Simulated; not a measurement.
# Thickness series of a TaC/AlN/ZrN junction, part 5 of 6

How fast does the current through TaC/AlN/ZrN fall with each added layer? The lower electrode is TaC rock salt(111), the upper one ZrN rock salt(111); the barrier is AlN wurtzite(0001) (whole bilayers). In the first transport cell, after relaxation, the nearest pair of electrode and barrier is C–N at 3.13 Å, at a slant, too long for a bond, at the lower face and N–Al at 1.92 Å, along the normal, at the upper one. A gap without bonds adds to the barrier. All share a net of side 3.149 Å, which strains the lower electrode by -0.6 %, the upper one by -3.2 % and the barrier by +0.6 %, against typed lattice constants near PBE's. The first steps treat the bulk electrodes alone.

PBE DFT, plane waves, PAW files (the session's first sound run).

So far, transmission at the Fermi level (a spin, zone mean): step 5 (the open system: T(E)) 0.00600; step 6 (conductance on a fine mesh, atomic planes in the barrier 4, gap between the …) 0.214; step 7 (conductance, 38 atoms) 0.0110.

**8. Conductance, atomic planes in the barrier 12, gap between the electrodes 17.16 Å**

Level of this step: PBE DFT, plane waves, PAW files; ballistic transmission by layer matching between semi-infinite leads.

System of this step: TaC/AlN/ZrN. The cell holds 42 atoms: 8 C, 7 Ta, 14 N, 6 Al and 7 Zr. Cell: a = 3.149 Å, b = 3.149 Å, c = 67.784 Å, α = 90.0°, β = 90.0°, γ = 120.0°. Regions: left electrode, 15 atoms (8 C and 7 Ta); barrier, 12 atoms (6 N and 6 Al); right electrode, 15 atoms (8 N and 7 Zr). Vacuum lies along c.

Barrier layers are added or taken out in the middle, and the relaxed faces stay.

input.yaml reads:

```yaml
crystal:
  lattice:
    - [3.149, 0.0, 0.0]
    - [-1.5745, 2.7271139965, 0.0]
    - [0.0, 0.0, 67.7837305177]
  atoms:
    - { symbol: C, position: [0.66666667, 0.33333333, 0.1032696186] }
    - { symbol: Ta, position: [0.0, 0.0, 0.1223978202] }
    - { symbol: C, position: [0.33333333, 0.66666667, 0.1415260218] }
    - { symbol: Ta, position: [0.66666667, 0.33333333, 0.1606542233] }
    - { symbol: C, position: [0.0, 0.0, 0.1797824249] }
    - { symbol: Ta, position: [0.33333333, 0.66666667, 0.1989106265] }
    - { symbol: C, position: [0.66666667, 0.33333333, 0.2180388281] }
    - { symbol: Ta, position: [0.0, 0.0, 0.2371670296] }
    - { symbol: C, position: [0.33333333, 0.66666667, 0.2562952312] }
    - { symbol: Ta, position: [0.66666667, 0.33333333, 0.2754234328] }
    - { symbol: C, position: [0.0, 0.0, 0.2945516344] }
    - { symbol: Ta, position: [0.33333333, 0.66666667, 0.3136798359] }
    - { symbol: C, position: [0.66666667, 0.33333333, 0.3328080375] }
    - { symbol: Ta, position: [0.0, 0.0, 0.3519362391] }
    - { symbol: C, position: [0.33333333, 0.66666667, 0.3666441919] }
    - { symbol: "N", position: [0.66666667, 0.33333333, 0.4042739405] }
    - { symbol: Al, position: [0.0, 0.0, 0.408513208] }
    - { symbol: "N", position: [0.0, 0.0, 0.4380140116] }
    - { symbol: Al, position: [0.66666667, 0.33333333, 0.4452932953] }
    - { symbol: "N", position: [0.66666667, 0.33333333, 0.4739719491] }
    - { symbol: Al, position: [0.0, 0.0, 0.4821056374] }
    - { symbol: "N", position: [0.0, 0.0, 0.5106419068] }
    - { symbol: Al, position: [0.66666667, 0.33333333, 0.5179211905] }
    - { symbol: "N", position: [0.66666667, 0.33333333, 0.5465998443] }
    - { symbol: Al, position: [0.0, 0.0, 0.5547335326] }
    - { symbol: "N", position: [0.0, 0.0, 0.583269802] }
    - { symbol: Al, position: [0.66666667, 0.33333333, 0.5914915315] }
    - { symbol: "N", position: [0.66666667, 0.33333333, 0.6198245664] }
    - { symbol: Zr, position: [0.0, 0.0, 0.6357543514] }
    - { symbol: "N", position: [0.33333333, 0.66666667, 0.6558294307] }
    - { symbol: Zr, position: [0.66666667, 0.33333333, 0.6759045099] }
    - { symbol: "N", position: [0.0, 0.0, 0.6959795891] }
    - { symbol: Zr, position: [0.33333333, 0.66666667, 0.7160546683] }
    - { symbol: "N", position: [0.66666667, 0.33333333, 0.7361297476] }
    - { symbol: Zr, position: [0.0, 0.0, 0.7562048268] }
    - { symbol: "N", position: [0.33333333, 0.66666667, 0.776279906] }
    - { symbol: Zr, position: [0.66666667, 0.33333333, 0.7963549852] }
    - { symbol: "N", position: [0.0, 0.0, 0.8164300645] }
    - { symbol: Zr, position: [0.33333333, 0.66666667, 0.8365051437] }
    - { symbol: "N", position: [0.66666667, 0.33333333, 0.8565802229] }
    - { symbol: Zr, position: [0.0, 0.0, 0.8766553021] }
    - { symbol: "N", position: [0.33333333, 0.66666667, 0.8967303814] }
kpoints:
  mp_grid: { grid: [12, 12, 1] }
scf:
  occupations: { method: fermi_dirac, width: 0.1 }
  max_iter: 150
hamiltonian:
  xc: pbe
output:
  transmission:
    kmesh: [30, 30]
    e_range: [-0.26, 0.27]
    de: 0.0375
    leads: [[6, 8], [34, 36]]
```

Command:

```console
$ dft run input.yaml --threads 4 --pin off --max-ram 10240MiB --backend cpu --events-out ev --progress --plain --runs-dir out
```

Numbers of over 12 decimals in the logs are rounded to 6 here.

Log:

```text
[...]
Crystal: 42 atoms, lattice volume = 582.105 Å³
Basis set: ecut = 420 eV, 11279 PW (Γ)
Bands: 190, of which v1, the nominal top of the filled ones, is band 148 counted from 1 (147 counted from 0)
Symmetry: 6 space group operations
[...]
k-points: 19 of 144 (time reversal used)
[...]
channels       : 1.260000e0 a spin
[...]
slowest decay  : 0.1107 /Å at (0.3333, 0.3000)
[...]
filled         : 16.2 meV under the level at which it is neutral
    channels       : 1.266667e0 a spin
[...]
slowest decay  : 0.2112 /Å at (0.3333, 0.3000)
  junction   : crystal 0 to crystal 1, 16.19 to 51.09 Å
    transmission   : 8.586853e-4 a spin
[...]
resistance     : 1.3245e0 Ω µm² beyond half of each lead's own
[key lines of the parts left out:]
SCF converged after 14 iterations
Free energy (F): -109459.750185 eV
Fermi energy:    10.611211 eV
```

It took 4.8 min on 4 threads of Arm Neoverse V1, shared host; peak memory 3.3 GiB.

G = 7.5e11 S/m² (1/G = 1.33 Ω µm²), 0.081 times the step before of this kind. The largest error estimate is 64 %, from the leads' potential steps. In the worse lead the potential repeats within 26 meV, which the program flags as too much for a lead, so G carries that doubt.

**9. Comparing the runs**

Times are for 4 threads of Arm Neoverse V1, shared host. Results by setting:

```
no.  gap between the electrodes (Å)  junction conductance (S/m²)  resistance-area product beyond the leads (Ω um²)     time  memory (GiB)
  1                            7.32                      1.90e14                                          0.004385  3.4 min           2.6
  2                           12.24                      9.30e12                                            0.1067  4.2 min           2.9
  3                           17.16                      7.54e11                                             1.325  4.8 min           3.3
```

The runs together. Table of transmission, zone mean by energy, zero at the Fermi level:

```
energy (eV)    7.32    12.24    17.16
     -0.260   0.213  0.00785   6.8e-4
     -0.223   0.232  0.00909   8.0e-4
     -0.185   0.246   0.0102   9.3e-4
     -0.147   0.252   0.0112  0.00119
     -0.110   0.251   0.0106  0.00113
     -0.072   0.245   0.0117  0.00112
     -0.035   0.229   0.0104  0.00105
      0.003   0.214   0.0110   8.6e-4
      0.040   0.187  0.00943   6.2e-4
      0.077   0.157  0.00898   4.0e-4
      0.115   0.127   0.0102   3.0e-4
      0.152  0.0881  0.00226   1.3e-4
      0.190  0.0644  0.00157   1.0e-4
      0.228  0.0517  0.00122   8.1e-5
      0.265  0.0423  0.00101   6.8e-5
```

**10. Decay with thickness**

This step: Fit of the logarithm of the conductance against the barrier's thickness, from PBE DFT, plane waves, PAW files.

No new run: the logarithm is fitted against the thickness.

Numbers from this step:

- decay constant of the conductance: 0.56 Å⁻¹
- r.m.s. misfit of ln G: 0.12

From the end points alone, β = ln(1.9e+14 / 7.54e+11) / 9.84 Å = 5.53 / 9.84 Å = 0.56 Å⁻¹. One end point carries an error estimate of 103 %; a factor of 2.0 on it would move β by 0.07 Å⁻¹.

**11. A check of the settings, 38 atoms**

This step: PBE DFT, plane waves, PAW files; ballistic transmission by layer matching between semi-infinite leads; changed: kpoints.mp_grid.grid = [18, 18, 1], basis.ecutwfc = "700 eV".

System of this step: TaC/AlN/ZrN. The cell holds 38 atoms: 8 C, 7 Ta, 12 N, 4 Al and 7 Zr. Cell: a = 3.149 Å, b = 3.149 Å, c = 62.861 Å, α = 90.0°, β = 90.0°, γ = 120.0°. Regions: left electrode, 15 atoms (8 C and 7 Ta); barrier, 8 atoms (4 N and 4 Al); right electrode, 15 atoms (8 N and 7 Zr). Vacuum lies along c.

This run repeats an earlier one, its twin (the spectrum run, 8 atomic planes between the electrodes), with two settings changed (kpoints.mp_grid.grid, basis.ecutwfc; files written aside). It is meant to test whether the SCF mesh is converged and whether the cutoff is converged. Where the input is shown as a difference, that is against the step before, not the twin.

input.yaml reads:

```yaml
crystal:
  lattice:
    - [3.149, 0.0, 0.0]
    - [-1.5745, 2.7271139965, 0.0]
    - [0.0, 0.0, 62.860740842]
  atoms:
    - { symbol: C, position: [0.66666667, 0.33333333, 0.1113572622] }
    - { symbol: Ta, position: [0.0, 0.0, 0.1319835043] }
    - { symbol: C, position: [0.33333333, 0.66666667, 0.1526097464] }
    - { symbol: Ta, position: [0.66666667, 0.33333333, 0.1732359886] }
    - { symbol: C, position: [0.0, 0.0, 0.1938622307] }
    - { symbol: Ta, position: [0.33333333, 0.66666667, 0.2144884728] }
    - { symbol: C, position: [0.66666667, 0.33333333, 0.2351147149] }
    - { symbol: Ta, position: [0.0, 0.0, 0.2557409571] }
    - { symbol: C, position: [0.33333333, 0.66666667, 0.2763671992] }
    - { symbol: Ta, position: [0.66666667, 0.33333333, 0.2969934413] }
    - { symbol: C, position: [0.0, 0.0, 0.3176196834] }
    - { symbol: Ta, position: [0.33333333, 0.66666667, 0.3382459256] }
    - { symbol: C, position: [0.66666667, 0.33333333, 0.3588721677] }
    - { symbol: Ta, position: [0.0, 0.0, 0.3794984098] }
    - { symbol: C, position: [0.33333333, 0.66666667, 0.3953582279] }
    - { symbol: "N", position: [0.66666667, 0.33333333, 0.4359349806] }
    - { symbol: Al, position: [0.0, 0.0, 0.4405062498] }
    - { symbol: "N", position: [0.0, 0.0, 0.4723174326] }
    - { symbol: Al, position: [0.66666667, 0.33333333, 0.4801667993] }
    - { symbol: "N", position: [0.66666667, 0.33333333, 0.511091445] }
    - { symbol: Al, position: [0.0, 0.0, 0.5198621297] }
    - { symbol: "N", position: [0.0, 0.0, 0.5506332401] }
    - { symbol: Al, position: [0.66666667, 0.33333333, 0.5594988609] }
    - { symbol: "N", position: [0.66666667, 0.33333333, 0.5900508203] }
    - { symbol: Zr, position: [0.0, 0.0, 0.6072281594] }
    - { symbol: "N", position: [0.33333333, 0.66666667, 0.6288754346] }
    - { symbol: Zr, position: [0.66666667, 0.33333333, 0.6505227099] }
    - { symbol: "N", position: [0.0, 0.0, 0.6721699852] }
    - { symbol: Zr, position: [0.33333333, 0.66666667, 0.6938172604] }
    - { symbol: "N", position: [0.66666667, 0.33333333, 0.7154645357] }
    - { symbol: Zr, position: [0.0, 0.0, 0.7371118109] }
    - { symbol: "N", position: [0.33333333, 0.66666667, 0.7587590862] }
    - { symbol: Zr, position: [0.66666667, 0.33333333, 0.7804063615] }
    - { symbol: "N", position: [0.0, 0.0, 0.8020536367] }
    - { symbol: Zr, position: [0.33333333, 0.66666667, 0.823700912] }
    - { symbol: "N", position: [0.66666667, 0.33333333, 0.8453481873] }
    - { symbol: Zr, position: [0.0, 0.0, 0.8669954625] }
    - { symbol: "N", position: [0.33333333, 0.66666667, 0.8886427378] }
kpoints:
  mp_grid: { grid: [18, 18, 1] }
scf:
  occupations: { method: fermi_dirac, width: 0.1 }
  max_iter: 150
hamiltonian:
  xc: pbe
output:
  transmission:
    kmesh: [12, 12]
    e_range: [-3, 3]
    de: 0.1
    leads: [[6, 8], [30, 32]]
  dos: { projected: true, e_range: [-6, 5], de: 0.05 }
  write_potential: true
  write_density: true
  volumetric_format: npy
basis:
  ecutwfc: "700 eV"
```

Log:

```text
[...]
Crystal: 38 atoms, lattice volume = 539.828 Å³
Basis set: ecut = 700 eV, 22699 PW (Γ)
Bands: 178, of which v1, the nominal top of the filled ones, is band 140 counted from 1 (139 counted from 0)
Symmetry: 6 space group operations
[...]
k-points: 37 of 324 (time reversal used)
[...]
SCF iter   1: F=—  HF=-107612.779183 eV  |F-HF|=—  |Δ(HF+E_count)|=         —  Δρ=1.93e-2  dr2=4.95e2  ethr=1.77e-3  ⟨swp⟩=7.2  Hψ=29966  notcnv=0  defer=162
[...]
SCF iter  13: F=-107611.379325 eV  HF=-107611.379325 eV  |F-HF|=2.63e-8  |Δ(HF+E_count)|=   5.67e-8  Δρ=1.89e-6  dr2=3.57e-8  ethr=3.58e-11  ⟨swp⟩=14.6  Hψ=23593  notcnv=0
SCF 1 converged in 13 iterations: F = -107611.379325 eV  dr2 = 3.57e-8
[...]
transmission: 116 of 1102 steps passed
transmission: 224 of 1102 steps passed
[...]
transmission: 1102 of 1102 steps passed
[...]
SCF converged after 13 iterations
Free energy (F): -107611.379325 eV
[...]
Internal energy: -107610.920498 eV  (E = F + TS)
E sigma→0 (E₀):  -107611.149912 eV
Entropy (-TS):   -0.458827 eV (-12.074 meV/atom)
Fermi energy:    10.828631 eV
[...]
--- Band table (eV; the first three rows and the last of 37) ---
  k-point 0: bands = [... 136 lower, 10.5371, 10.5371, 10.7586, 10.8625, 10.9108, 10.9108, 11.1254, 11.1254, ... 34 higher]
  k-point 1: bands = [... 136 lower, 10.6667, 10.6896, 10.7209, 10.9019, 10.9678, 11.0477, 11.1696, 11.1825, ... 34 higher]
  k-point 2: bands = [... 136 lower, 10.5314, 10.6018, 10.7716, 10.8369, 10.9186, 11.1540, 11.2206, 11.2891, ... 34 higher]
  k-point 36: bands = [... 136 lower, 11.7060, 11.7212, 11.7217, 11.7536, 11.7591, 11.7622, 11.9845, 12.1960, ... 34 higher]
--- Transmission ---
  basis      : 121 plane waves across, 58 finite elements along
  points     : 19, standing for a mesh of 12 x 12
[...]
channels       : 1.208333e0 a spin
[...]
slowest decay  : 0.2817 /Å at (0.3333, 0.3333)
[...]
channels       : 1.375000e0 a spin
[...]
slowest decay  : 0.4054 /Å at (0.3333, 0.3333)
  junction   : crystal 0 to crystal 1, 15.96 to 46.17 Å
    transmission   : 5.881493e-3 a spin
[...]
```

Wall time 13 min (4 threads); peak memory 9.7 GiB; 51 min of CPU time.

Numbers from this step:

```
free energy                                         : -107611.3793 eV
Fermi energy                                        : 10.83 eV
transmission at the Fermi level (a spin, zone mean) : 0.005881
channels of the lower lead                          : 1.208
channels of the upper lead                          : 1.375
potential step in the lower lead                    : 79.1 meV
potential step in the upper lead                    : 16.8 meV
```

One spin. Table of transmission, zone mean by energy, zero at the Fermi level:

```
energy (eV)  transmission, zone mean
      -3.00                   0.0145
      -2.80                  4.7e-13
      -2.60                  1.7e-13
      -2.40                   2.8e-4
      -2.20                   8.1e-4
      -2.00                  0.00356
      -1.80                   0.0564
      -1.60                   0.0844
      -1.30                   0.0425
      -1.10                   0.0208
      -0.90                   0.0135
      -0.70                  0.00243
      -0.50                  0.00316
      -0.30                  0.00349
      -0.10                   0.0170
       0.00                  0.00588
       0.10                  0.00608
       0.30                   9.4e-4
       0.50                   4.9e-4
       0.70                   3.2e-4
       0.90                   2.3e-4
       1.10                   1.7e-4
       1.30                   1.1e-4
       1.60                   6.1e-5
       1.80                   4.7e-5
       2.00                   5.2e-5
       2.20                   4.8e-5
       2.40                   7.4e-5
       2.60                   3.3e-5
       2.80                   4.3e-5
       3.00                   3.7e-5
```

One spin. The open channels, zone mean by energy, zero at the Fermi level:

```
energy (eV)  lower lead  upper lead
      -3.00       0.792       0.208
      -2.80       0.708       0.160
      -2.60       0.625       0.118
      -2.40         0.5       0.271
      -2.20       0.375       0.312
      -2.00       0.333       0.396
      -1.80       0.438       0.396
      -1.60       0.583       0.521
      -1.30       0.785       0.729
      -1.10       0.938       0.729
      -0.90       0.938       0.819
      -0.70        1.05       0.944
      -0.50        1.06       0.986
      -0.30        1.17        1.15
      -0.10        1.21        1.29
       0.00        1.21        1.38
       0.10        1.38        1.29
       0.30        1.38        1.42
       0.50        1.33        1.46
       0.70        1.56         1.5
       0.90        1.68        1.75
       1.10        1.85        1.71
       1.30        1.93        1.58
       1.60        1.76        1.62
       1.80        2.01        1.72
       2.00        2.10        1.97
       2.20        2.39        2.10
       2.40        2.39        2.31
       2.60        2.37        2.12
       2.80        2.19        2.28
       3.00        2.15        1.85
```

Transmission over k1 and k2. At 0.0000 eV from the Fermi level.

Ten even steps from '_' (0.0000) to '@' (0.0527):
```
______::::______________
______..__..____________
..::..==____==..::..____
__::______________::____
____..____%%%%____..____
______==__%%@@%%__==____
______..____%%%%____..__
______::______________::
..____..::..==____==..::
______________..__..____
________________::::____
______..__________..____
```
Columns: k1 (b1) from -0.5 to 0.417; rows upwards: k2 (b2) from -0.5 to 0.417.

Open channels of the lower lead over k1 and k2. At 0.0000 eV from the Fermi level.

Ten even steps from '_' (0.00) to '@' (3.00):
```
------****--------------
--------------------__--
****------------****----
--**----**--**----**----
----------****----------
--------****@@****------
------------****--------
------**----**--**----**
**----****------------**
----__------------------
----------------****----
------**----------**----
```
Columns: k1 (b1) from -0.5 to 0.417; rows upwards: k2 (b2) from -0.5 to 0.417.

Open channels of the upper lead over k1 and k2. At 0.0000 eV from the Fermi level.

Values, 12 rows by 12 columns:
```
1.00 1.00 1.00 2.00 2.00 1.00 1.00 1.00 1.00 1.00 1.00 1.00
1.00 1.00 1.00 1.00 2.00 1.00 1.00 1.00 1.00 1.00 0.00 1.00
2.00 2.00 1.00 1.00 2.00 2.00 1.00 1.00 2.00 2.00 1.00 1.00
1.00 2.00 2.00 2.00 1.00 2.00 1.00 2.00 2.00 2.00 1.00 1.00
1.00 1.00 1.00 2.00 2.00 3.00 3.00 2.00 2.00 1.00 1.00 1.00
1.00 1.00 1.00 1.00 1.00 3.00 3.00 3.00 1.00 1.00 1.00 1.00
1.00 1.00 1.00 1.00 2.00 2.00 3.00 3.00 2.00 2.00 1.00 1.00
1.00 1.00 1.00 2.00 2.00 2.00 1.00 2.00 1.00 2.00 2.00 2.00
2.00 1.00 1.00 2.00 2.00 1.00 1.00 2.00 2.00 1.00 1.00 2.00
1.00 1.00 0.00 1.00 1.00 1.00 1.00 1.00 2.00 1.00 1.00 1.00
1.00 1.00 1.00 1.00 1.00 1.00 1.00 1.00 2.00 2.00 1.00 1.00
1.00 1.00 1.00 2.00 1.00 1.00 1.00 1.00 1.00 2.00 1.00 1.00
```
Columns: k1 (b1) from -0.5 to 0.417; rows upwards: k2 (b2) from -0.5 to 0.417.

Projected DOS an atom over height of the atomic layer and energy from the Fermi level. Layers: C Ta C Ta C Ta C Ta C Ta C Ta C Ta C AlN N Al N Al N Al N Zr N Zr N Zr N Zr N Zr N Zr N Zr N; projections on atoms miss part of the total, and the computed bands can run out at the top of the range; a column is the mean of 3 neighbouring layers, the last of those left over.

Values in states/eV, 22 rows by 13 columns, each cell a mean:
```
0.42 0.17 0.08 0.18 0.53 0.01 0.03 0.29 0.23 0.35 0.20 0.22 0.04
0.47 0.51 0.35 0.57 0.31 0.00 0.01 0.42 0.51 0.92 0.54 0.72 0.09
0.38 1.00 0.71 1.11 0.45 0.00 0.00 0.40 0.63 1.10 0.66 0.81 0.14
0.48 1.07 0.71 1.04 0.61 0.01 0.01 0.48 0.59 1.02 0.62 0.83 0.22
0.58 1.06 0.57 0.90 0.45 0.00 0.01 0.48 0.58 0.96 0.55 0.75 0.25
0.43 0.75 0.53 0.77 0.27 0.00 0.01 0.40 0.43 0.76 0.46 0.47 0.17
0.33 0.56 0.46 0.64 0.22 0.00 0.01 0.27 0.31 0.56 0.37 0.37 0.16
0.28 0.55 0.33 0.55 0.19 0.01 0.01 0.22 0.30 0.52 0.35 0.36 0.21
0.29 0.45 0.30 0.43 0.19 0.02 0.01 0.13 0.31 0.44 0.29 0.32 0.24
0.41 0.38 0.31 0.35 0.28 0.25 0.03 0.11 0.27 0.43 0.29 0.26 0.46
0.74 0.31 0.24 0.31 0.60 0.42 0.03 0.07 0.23 0.31 0.21 0.51 3.12
0.60 0.32 0.25 0.31 0.97 0.33 0.08 0.05 0.18 0.28 0.20 0.29 1.34
0.62 0.23 0.20 0.29 0.52 0.79 0.61 0.08 0.14 0.22 0.16 0.27 1.06
0.35 0.15 0.15 0.13 0.19 0.62 1.20 0.34 0.12 0.15 0.09 0.22 0.80
0.31 0.16 0.20 0.14 0.19 0.64 0.94 0.72 0.22 0.09 0.08 0.40 1.12
0.64 0.21 0.21 0.23 0.46 0.51 0.82 0.61 0.17 0.06 0.06 0.07 0.05
0.23 0.25 0.23 0.27 0.44 0.43 0.64 0.50 0.18 0.13 0.22 0.10 0.01
0.50 0.44 0.45 0.44 0.62 0.34 0.44 0.49 0.39 0.35 0.47 0.47 0.04
0.82 0.83 0.74 0.93 0.98 0.43 0.43 0.59 0.81 0.58 0.81 1.03 0.06
0.62 1.68 1.78 1.66 0.59 0.47 0.37 0.54 1.75 1.39 1.62 1.14 0.06
0.38 0.74 0.83 0.65 0.37 0.53 0.68 0.37 1.30 1.07 1.31 0.87 0.05
0.17 0.27 0.23 0.29 0.17 0.22 0.60 0.45 0.73 0.64 0.80 0.45 0.02
```
Columns: height of the atomic layer (Å) from 8.3 to 55.9 (not evenly spaced); rows upwards: energy from the Fermi level (eV) from -6 to 5.

The transmission at the Fermi level, both spins, is 0.0118 against 0.0120 in the twin: a change of -2 %, at 3.8 times the CPU time.

[end of part 5 of 6]

[Logs are printed without paths, hosts, clocks, repeated set-up lines and the standing remarks that a program may print on its own settings, such as how far it seeks lower states.]

[Hosts, paths, dates, database ids (printed as entryN), source tags and the programs' standing remarks are cut or masked in the printed files.]
